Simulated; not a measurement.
## The germanene monolayer between two gates

Aim: charge, voltage and capacitance of the germanene monolayer in a field-effect set-up.

Calculated with an electronic-structure code; plane-wave DFT, PBE-D3(BJ), built-in PAW, in the first sound run; inputs show where later runs differ.

## (1) Set-up

The cell holds 2 atoms: 2 Ge. Cell: a = 4.060 Å, b = 4.060 Å, c = 32.390 Å, α = 90.0°, β = 90.0°, γ = 120.0°. Vacuum lies along c.

## (2) Relaxing the slab

The starting cell is a guess, so the in-plane lattice and the atoms are relaxed first, with the slab cut off from its images along the normal.

input.yaml reads:

```yaml
crystal:
  lattice:
    - [4.06, 0.0, 0.0]
    - [-2.03, 3.5160631394, 0.0]
    - [0.0, 0.0, 32.3899999992]
  atoms:
    - { symbol: Ge, position: [0.6666666667, 0.3333333333, 0.4893485644] }
    - { symbol: Ge, position: [0.3333333333, 0.6666666667, 0.5106514356] }
  periodic: [true, true, false]
kpoints:
  mp_grid: { grid: [12, 12, 1] }
hamiltonian:
  xc: pbe
  dispersion: d3bj
scf:
  occupations: { method: fermi_dirac, width: 0.05 }
  convergence: { dr2_threshold: 1.0e-09 }
relax:
  f_tol: 0.004
  max_steps: 90
  cell: {}
output:
  write_potential: true
  write_density: true
  volumetric_format: npy
```

Command:

```console
$ dft run input.yaml --threads 8 --pin off --max-ram 12288MiB --backend cpu --events-out ev --progress --plain --runs-dir out
```

Numbers of over 12 decimals in the logs are rounded to 6 here.

Log:

```text
Warning: relax.cell: scf.convergence.dr2_threshold = 1e-9 eV is looser than the 1.75014723173e-10 eV advised for a relaxation that steers and ends on the stress (1e-10 eV for each atom of the cell: 2, times the square of relax.cell.stress_2d_tol = 0.05 N/m over 10.7 Å (the atoms' height at the walk's start and 5 Å past either face), 4.677e-2 GPa, over a crystal's default 0.05). What an SCF threshold leaves in a stress goes as its square root, and in the free energy as the threshold itself, and one threshold admits the most on a small cell: [figures from the program's tests cut] Set scf.convergence.dr2_threshold to 1.75014723173e-10 eV or tighter. [rest of the remark cut]
Engine: dft, aarch64-unknown-linux-gnu
Pseudopotentials: kind: paw
Pseudopotential: Ge, paw, valence charge 14, recommended cutoff 420 eV (normal), Ge.paw
Functional definition: PBE
  parameter kappa = 0.804
  parameter beta = 0.066725
  exchange = pbe_x(kappa = kappa, mu = beta*pi^2/3)
  correlation = pbe_c(beta = beta)
Crystal: 2 atoms, lattice volume = 462.374 Å³
Basis set: ecut = 420 eV, 9025 PW (Γ), exchange–correlation on 60×60×450 points (8 copies of the dense FFT grid, shifted against one another)
Bands: 18, of which v1, the nominal top of the filled ones, is band 14 counted from 1 (13 counted from 0)
Symmetry: 12 space group operations
Space group: P-3m1 (ITA 164), of the structure as read, at distance tolerance 7.7e-5 Å
k-points: 19 of 144
Non-local potential: Ge, projectors of the file, l = 0: 2, l = 1: 2, l = 2: 3, l = 3: 1
PAW form: soft (Blöchl's): semilocal exchange-correlation on the pseudo side does not see the compensation charge
PAW one-centre angular grid: Ge, 590 points (default); XC on 64 Gauss nodes
Initial density: superposition of atomic densities (neutral atoms: chi_scale 0, normalization atom), corrected by the library's trained network
Initial wavefunctions: pseudopotential atomic-orbital guess
Functional: x = pbe(κ = 0.804, μ = 0.219515), c = pbe(β = 0.066725)
SCF iter   1: F=—  HF=-8589.314111 eV  |F-HF|=—  |Δ(HF+E_count)|=         —  Δρ=7.25e-4  dr2=3.59e-3  ethr=1.77e-3  ⟨swp⟩=8.6  Hψ=2050  notcnv=0
preconditioner: auto → LDOS  [metal: Δε(μ)=0.467 eV  Ē_g=8.392 eV  σ=0.050 eV  W_gap=0.50  n_scr=16 (ndim 8)  ℏωp=4.9 eV  f_vac=0.844  D(μ)=0.28/eV (n_scr^D=2)  β→1.0]
SCF iter   2: F=—  HF=-8589.312673 eV  |F-HF|=—  |Δ(HF+E_count)|=   1.44e-3  Δρ=3.76e-4  dr2=4.98e-4  ethr=1.28e-5  ⟨swp⟩=3.1  Hψ=957  notcnv=0
SCF iter   3: F=—  HF=-8589.312506 eV  |F-HF|=—  |Δ(HF+E_count)|=   1.67e-4  Δρ=9.80e-5  dr2=4.95e-5  ethr=1.78e-6  ⟨swp⟩=2.6  Hψ=668  notcnv=0
SCF iter   4: F=—  HF=-8589.312498 eV  |F-HF|=—  |Δ(HF+E_count)|=   7.88e-6  Δρ=2.57e-5  dr2=2.51e-6  ethr=1.77e-7  ⟨swp⟩=3.0  Hψ=687  notcnv=0
SCF iter   5: F=—  HF=-8589.312492 eV  |F-HF|=—  |Δ(HF+E_count)|=   6.45e-6  Δρ=5.03e-6  dr2=9.58e-8  ethr=8.95e-9  ⟨swp⟩=3.6  Hψ=870  notcnv=0
SCF iter   6: F=—  HF=-8589.312492 eV  |F-HF|=—  |Δ(HF+E_count)|=   1.76e-7  Δρ=1.64e-6  dr2=9.85e-9  ethr=3.42e-10  ⟨swp⟩=2.7  Hψ=632  notcnv=0
SCF iter   7: F=-8589.312492 eV  HF=-8589.312492 eV  |F-HF|=2.10e-9  |Δ(HF+E_count)|=   2.12e-8  Δρ=1.98e-7  dr2=1.86e-10  ethr=3.57e-12  ⟨swp⟩=8.8  Hψ=2623  notcnv=0
SCF 1 converged in 7 iterations: F = -8589.312492 eV  dr2 = 1.86e-10
  greatest PAW one-centre occupation: 0.998 electrons in one spin orbital (limit 2), on the Ge atom at site 1 (counted from 0), in its partial waves of l = 2
relax step   1: F+E_penalty+E_count = -8589.31249203 eV  Δ(F+E_penalty+E_count) = +0.000e0 eV  max|allowed force component| = 6.594e-2 eV/Å  Δτ_max = 0.0000 Å  P = -0.649 N/m  Ω = 462.374 Å³  fix = [c, alpha, beta]  reactions: c -0.000 N/m  (7 SCF iters, accepted)
Crystal: 2 atoms, lattice volume = 457.871 Å³
Basis set: ecut = 420 eV, 8989 PW (Γ), exchange–correlation on 60×60×450 points (8 copies of the dense FFT grid, shifted against one another)
Initial density: handed on by an earlier stage of this run
Initial wavefunctions: those handed on with the density
iter 1 solved again at ethr=9.02e-7 eV; its pass at ethr=3.10e-3 eV (dr2=2.53e-4 eV) is discarded
SCF iter   1: F=—  HF=-8589.316931 eV  |F-HF|=—  |Δ(HF+E_count)|=         —  Δρ=1.73e-4  dr2=2.67e-4  ethr=9.02e-7  ⟨swp⟩=3.2  Hψ=2184  notcnv=0
preconditioner: auto → LDOS  [metal: Δε(μ)=0.455 eV  Ē_g=8.455 eV  σ=0.050 eV  W_gap=0.50  n_scr=16 (ndim 8)  ℏωp=4.9 eV  f_vac=0.840  D(μ)=0.28/eV (n_scr^D=2)  β→1.0]
SCF iter   2: F=—  HF=-8589.316874 eV  |F-HF|=—  |Δ(HF+E_count)|=   5.65e-5  Δρ=9.16e-5  dr2=6.59e-5  ethr=9.02e-7  ⟨swp⟩=3.0  Hψ=691  notcnv=0
SCF iter   3: F=—  HF=-8589.316881 eV  |F-HF|=—  |Δ(HF+E_count)|=   7.20e-6  Δρ=1.50e-5  dr2=1.12e-6  ethr=2.35e-7  ⟨swp⟩=2.9  Hψ=649  notcnv=0
SCF iter   4: F=—  HF=-8589.316874 eV  |F-HF|=—  |Δ(HF+E_count)|=   7.53e-6  Δρ=3.66e-6  dr2=4.12e-8  ethr=4.00e-9  ⟨swp⟩=3.1  Hψ=701  notcnv=0
SCF iter   5: F=—  HF=-8589.316874 eV  |F-HF|=—  |Δ(HF+E_count)|=   1.81e-8  Δρ=1.12e-6  dr2=3.40e-9  ethr=1.47e-10  ⟨swp⟩=3.3  Hψ=778  notcnv=0
SCF iter   6: F=-8589.316874 eV  HF=-8589.316874 eV  |F-HF|=1.32e-9  |Δ(HF+E_count)|=   1.29e-8  Δρ=2.22e-7  dr2=1.35e-10  ethr=3.57e-12  ⟨swp⟩=9.5  Hψ=2131  notcnv=0
SCF 2 converged in 6 iterations: F = -8589.316874 eV  dr2 = 1.35e-10
relax step   2: F+E_penalty+E_count = -8589.31687377 eV  Δ(F+E_penalty+E_count) = -4.382e-3 eV  max|allowed force component| = 4.118e-2 eV/Å  Δτ_max = 0.0003 Å  P = -0.334 N/m  Ω = 457.871 Å³  energy of the carried Pulay correction = +7.100e-5 eV  fix = [c, alpha, beta]  reactions: c -0.000 N/m  (6 SCF iters, accepted)
Crystal: 2 atoms, lattice volume = 453.425 Å³
Basis set: ecut = 420 eV, 8905 PW (Γ), exchange–correlation on 60×60×450 points (8 copies of the dense FFT grid, shifted against one another)
iter 1 solved again at ethr=7.84e-7 eV; its pass at ethr=3.10e-3 eV (dr2=2.19e-4 eV) is discarded
SCF iter   1: F=—  HF=-8589.318445 eV  |F-HF|=—  |Δ(HF+E_count)|=         —  Δρ=1.90e-4  dr2=2.31e-4  ethr=7.84e-7  ⟨swp⟩=3.2  Hψ=2209  notcnv=0
preconditioner: auto → LDOS  [metal: Δε(μ)=0.455 eV  Ē_g=8.509 eV  σ=0.050 eV  W_gap=0.50  n_scr=16 (ndim 8)  ℏωp=4.9 eV  f_vac=0.840  D(μ)=0.28/eV (n_scr^D=2)  β→1.0]
SCF iter   2: F=—  HF=-8589.318416 eV  |F-HF|=—  |Δ(HF+E_count)|=   2.84e-5  Δρ=8.71e-5  dr2=5.57e-5  ethr=7.84e-7  ⟨swp⟩=2.3  Hψ=620  notcnv=0
SCF iter   3: F=—  HF=-8589.318423 eV  |F-HF|=—  |Δ(HF+E_count)|=   6.96e-6  Δρ=1.60e-5  dr2=1.26e-6  ethr=1.99e-7  ⟨swp⟩=3.1  Hψ=676  notcnv=0
SCF iter   4: F=—  HF=-8589.318417 eV  |F-HF|=—  |Δ(HF+E_count)|=   5.94e-6  Δρ=3.47e-6  dr2=3.61e-8  ethr=4.49e-9  ⟨swp⟩=3.0  Hψ=687  notcnv=0
SCF iter   5: F=—  HF=-8589.318417 eV  |F-HF|=—  |Δ(HF+E_count)|=   3.76e-8  Δρ=1.01e-6  dr2=2.70e-9  ethr=1.29e-10  ⟨swp⟩=3.4  Hψ=807  notcnv=0
SCF iter   6: F=-8589.318417 eV  HF=-8589.318417 eV  |F-HF|=1.09e-9  |Δ(HF+E_count)|=   9.17e-9  Δρ=2.02e-7  dr2=1.10e-10  ethr=3.57e-12  ⟨swp⟩=9.7  Hψ=2096  notcnv=0
SCF 3 converged in 6 iterations: F = -8589.318417 eV  dr2 = 1.10e-10
relax step   3: F+E_penalty+E_count = -8589.31841708 eV  Δ(F+E_penalty+E_count) = -1.543e-3 eV  max|allowed force component| = 1.122e-2 eV/Å  Δτ_max = 0.0036 Å  P = +0.020 N/m  Ω = 453.425 Å³  energy of the carried Pulay correction = +1.418e-4 eV  fix = [c, alpha, beta]  reactions: c +0.000 N/m  (6 SCF iters, accepted)
[...]
relax step   4: F+E_penalty+E_count = -8589.31843272 eV  Δ(F+E_penalty+E_count) = -1.564e-5 eV  max|allowed force component| = 1.909e-3 eV/Å  Δτ_max = 0.0016 Å  P = +0.001 N/m  Ω = 453.543 Å³  energy of the carried Pulay correction = +1.399e-4 eV  fix = [c, alpha, beta]  reactions: c +0.000 N/m  (5 SCF iters, accepted)
Basis set: ecut = 420 eV, 8905 PW (Γ), exchange–correlation on 54×54×450 points (8 copies of the dense FFT grid, shifted against one another)
Initial wavefunctions: pseudopotential atomic-orbital guess (no wavefunctions were taken with the density)
iter 1 solved again at ethr=1.97e-7 eV; its pass at ethr=3.10e-3 eV (dr2=5.52e-5 eV) is discarded
SCF iter   1: F=—  HF=-8589.318343 eV  |F-HF|=—  |Δ(HF+E_count)|=         —  Δρ=4.08e-6  dr2=2.10e-8  ethr=1.97e-7  ⟨swp⟩=4.9  Hψ=3307  notcnv=0
eigensolver tolerance schedule: the retry pair's looser diagonalisation over-reported the residual by 2629.33 of it (diagonalisation noise at 0.20 of the residual, at the tolerance the schedule requests for it); recorded, not acted on — ethr = c·dr2/N_el stays at c = 1.0e-1
SCF iter   2: F=—  HF=-8589.318294 eV  |F-HF|=—  |Δ(HF+E_count)|=   4.92e-5  Δρ=2.06e-6  dr2=1.12e-8  ethr=7.50e-11  ⟨swp⟩=3.9  Hψ=944  notcnv=0
SCF iter   3: F=—  HF=-8589.318294 eV  |F-HF|=—  |Δ(HF+E_count)|=   1.08e-8  Δρ=8.59e-7  dr2=2.21e-9  ethr=4.02e-11  ⟨swp⟩=2.1  Hψ=613  notcnv=0
SCF iter   4: F=-8589.318294 eV  HF=-8589.318294 eV  |F-HF|=5.40e-10  |Δ(HF+E_count)|=   3.13e-9  Δρ=1.75e-7  dr2=1.09e-10  ethr=3.57e-12  ⟨swp⟩=15.7  Hψ=2674  notcnv=0
SCF 5 converged in 4 iterations: F = -8589.318294 eV  dr2 = 1.09e-10
relax step   5: F+E_penalty+E_count = -8589.31829381 eV  Δ(F+E_penalty+E_count) = +1.389e-4 eV  max|allowed force component| = 1.888e-3 eV/Å  Δτ_max = 0.0000 Å  P = +0.001 N/m  Ω = 453.543 Å³  fix = [c, alpha, beta]  reactions: c +0.000 N/m  stress off target by 9.76e-4 N/m on what of the cell is left free  SCF on the basis re-selected at this cell (its energy is not comparable with the rows above)  (4 SCF iters)
basis re-selected at this cell: Δ(F+E_penalty+E_count) = +1.389e-4 eV, ΔP = +0.000 N/m vs the last step (what re-selecting the basis moved, of the pressure what is left beyond the Pulay correction that the steps carried, after the strain that the cell walked since its last selection, with what the two solves' SCF thresholds leave and, on support functions, any second-order correction that the steps lacked; it is no measure of the basis error at this ecutwfc). The dense FFT grid was sized anew with the basis: this SCF ran on 27×27×225 points, the steps before it on 30×30×225, so part of this shift can come from that change (see relax.cell in the input reference). [rest of the remark cut]
SCF converged after 4 iterations
Free energy (F): -8589.318294 eV
Harris-Foulkes:  -8589.318294 eV  (|F-HF|=5.40e-10)
Internal energy: -8589.316358 eV  (E = F + TS)
E sigma→0 (E₀):  -8589.317326 eV
Entropy (-TS):   -0.001936 eV (-0.968 meV/atom)
Fermi energy:    -4.465086 eV
--- Per-component energies (eV) ---
  E_band       = -651.409722
  E_kinetic    = 220.272982
  E_local      = -42444.020109  (includes V_loc(G=0)·N_el)
  E_nonlocal   = 834.370911
  E_hartree    = 20742.746382
  E_xc         = -149.595334
  E_vxc        = -126.906380  (∫ρ·V_xc dr)
  E_paw        = -4036.834874  (= ΣΔE_a)
  E_vpaw       = -620.620476  (= ΣTr[D̂ρ^β])
  E_aug_tail   = 0.000632  (compensation charges beyond the density's cutoff)
  E_ewald      = 16244.051548
  E_disp       = -0.308496  (pairwise vdW)
  E_smearing   = -0.001936  (= −TS)
  E_closure    = 0.000000  (closes the sum)
  Σ components = -8589.318294   (vs F -8589.318294, Δ=0.00e0)
--- Forces (eV/Å), atoms counted from 1 ---
  atom   1  Ge     0.00000000     0.00000000     0.00188761
  atom   2  Ge     0.00000000     0.00000000    -0.00188761
  max |Σ_I F_I| component: 0.00e0 eV/Å
--- 2D stress c σ (N/m, compression-positive) ---
        0.000976       0.000000      -0.000000
       -0.000000       0.000976      -0.000000
       -0.000000      -0.000000       0.000000
  P = ½ c Tr σ = 0.0010 N/m
--- Band table (eV; the first three rows and the last of 19) ---
  k-point 0: bands = [... 10 lower, -15.7746, -7.9977, -4.9004, -4.9004, -3.8621, -2.1636, -0.5528, -0.5528]
  k-point 1: bands = [... 10 lower, -15.6978, -8.0479, -5.7683, -5.0612, -3.0010, -2.1267, -0.6500, -0.2603]
  k-point 2: bands = [... 10 lower, -15.4694, -8.4300, -6.5493, -5.4306, -2.4179, -2.0573, -0.3752, 0.0923]
  k-point 18: bands = [... 10 lower, -12.7017, -12.7017, -8.2089, -4.4651, -4.4651, -0.0545, 1.8735, 1.8735]
  the weakly bound empty levels are not read free of the cell's end (no_gap_told)
--- Relaxed structure (4 steps of the walk, 4 accepted, 1 SCFs on fresh bases) ---
  F+E_penalty+E_count = -8589.31829381 eV   max|allowed force component| = 1.888e-3 eV/Å   (the final SCF, on the basis selected at the relaxed cell)
  cell:  # Å, volume = 453.5430 Å³
    - [4.021041, 0, 0]
    - [-2.010520, 3.482323, 0]
    - [0, 0, 32.3899999992]
  atoms:
    - { symbol: Ge, position: [0.666667, 0.333333, 0.489417] }
    - { symbol: Ge, position: [0.333333, 0.666667, 0.510583] }
```

Run time: 11 s. Hardware: 8 threads of Arm Neoverse N1, shared host; peak memory 0.95 GiB; 77 s of CPU time.

Step by step:

```tsv
step	energy less that of the first step (eV)	largest force component (eV/Å)	volume (Å³)
1	0.0000	0.0659	462.37
2	-0.0044	0.0412	457.87
3	-0.0059	0.0112	453.42
4	-0.0059	0.0019	453.54
5*	-0.0058	0.0019	453.54
```

Relaxation steps marked * repeat the geometry before them on a plane-wave basis chosen anew for their cell, so energy and pressure can jump there.

Forces are held to the 12 operations that the run works with; a distortion that breaks them can't arise in this run.

```tsv
cell as run	before	after	change
a (Å)	4.060	4.021	-1.0 %
b (Å)	4.060	4.021	-1.0 %
```

The relaxed structure:

```cif
data_structure
_symmetry_space_group_name_H-M 'P 1'
_symmetry_Int_Tables_number 1
_cell_length_a 4.0210
_cell_length_b 4.0210
_cell_length_c 32.3900
_cell_angle_alpha 90.000
_cell_angle_beta 90.000
_cell_angle_gamma 120.000
_cell_volume 453.54
loop_
_atom_site_label
_atom_site_type_symbol
_atom_site_fract_x
_atom_site_fract_y
_atom_site_fract_z
_atom_site_occupancy
Ge1 Ge 0.66667 0.33333 0.48942 1
Ge2 Ge 0.33333 0.66667 0.51058 1
```

Numbers from this step:

```
energy at zero smearing : -8589.3173 eV
```

The lattice constant a goes from 4.060 to 4.021 Å.

(Part 1 of 4 ends here.)

[Logs are printed without paths, hosts, clocks, repeated set-up lines and the standing remarks that a program may print on its own settings, such as how far it seeks lower states.]

[Hosts, paths, dates, database ids (printed as entryN), source tags and the programs' standing remarks are cut or masked in the printed files.]

[Maps of the electrostatic potential energy from the program leave out the sawtooth potential of an applied field or a dipole correction, so their vacuum need not be flat; planar profiles and work functions include it.]
